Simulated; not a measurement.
# Calculated records

### W2N(OH)2 MXene monolayer in a perpendicular field

The cell holds 7 atoms: 2 H, 2 O, 2 W and 1 N. Its edges and angles: a = 2.796 Å, b = 2.796 Å, c = 25.872 Å, α = 90.0°, β = 90.0°, γ = 120.0°. Vacuum lies along c.

```xyz
7
Lattice="2.7959 0.0000 0.0000 -1.3979 2.4213 0.0000 0.0000 0.0000 25.8720" Properties=species:S:1:pos:R:3
H     0.0000    1.6142    9.0000
O     0.0000    1.6142    9.9847
W     1.3979    0.8071   11.4467
N     0.0000    0.0000   12.9360
W     0.0000    1.6142   14.4253
O     1.3979    0.8071   15.8873
H     1.3979    0.8071   16.8720
```

| Item | Value |
| --- | --- |
| method | plane-wave DFT, PBE-D3(BJ), built-in PAW (set soft_1); PAW set soft_1 (and 1 further level or step) |
| program | unnamed code |
| settings of one run | cutoff 420 eV, 18×18×1 k-mesh, smearing width 0.02585 eV, 1 layers, stack W2N(OH)2 MXene monolayer, PAW set soft 1 |
| cost | 4 runs, 4.3 min in all on 2 threads of Arm Neoverse V2, shared host (the runs of this entry) |
| notes | The program’s warnings: vacuum below Fermi and xc potential rough in thin density. The first relaxation ran with spin and lost its moment, and the later runs have none; other magnetic states were not tried. Spin-orbit coupling is left out, which matters for the bands of elements this heavy. The MXene’s terminations sit over the metal atoms of its far layer; the site over carbon or nitrogen, which some compounds prefer, was not run. |
| gap without field | none |
| work function, upper face | 2.67 eV |
| equivalent conductor thickness, atoms held | 13.2 Å |

The induced dipole equals that of a perfect conductor 13.21 Å thick, while the outer atoms lie 7.87 Å apart. There is no gap over 0.03 eV, with or without the field.

[Logs are printed without paths, hosts, clocks, repeated set-up lines and the standing remarks that a program may print on its own settings, such as how far it seeks lower states.]

[Hosts, paths, dates, database ids (printed as entryN), source tags and the programs' standing remarks are cut or masked in the printed files.]

[Maps of the electrostatic potential energy from the program leave out the sawtooth potential of an applied field or a dipole correction, so their vacuum need not be flat; planar profiles and work functions include it.]
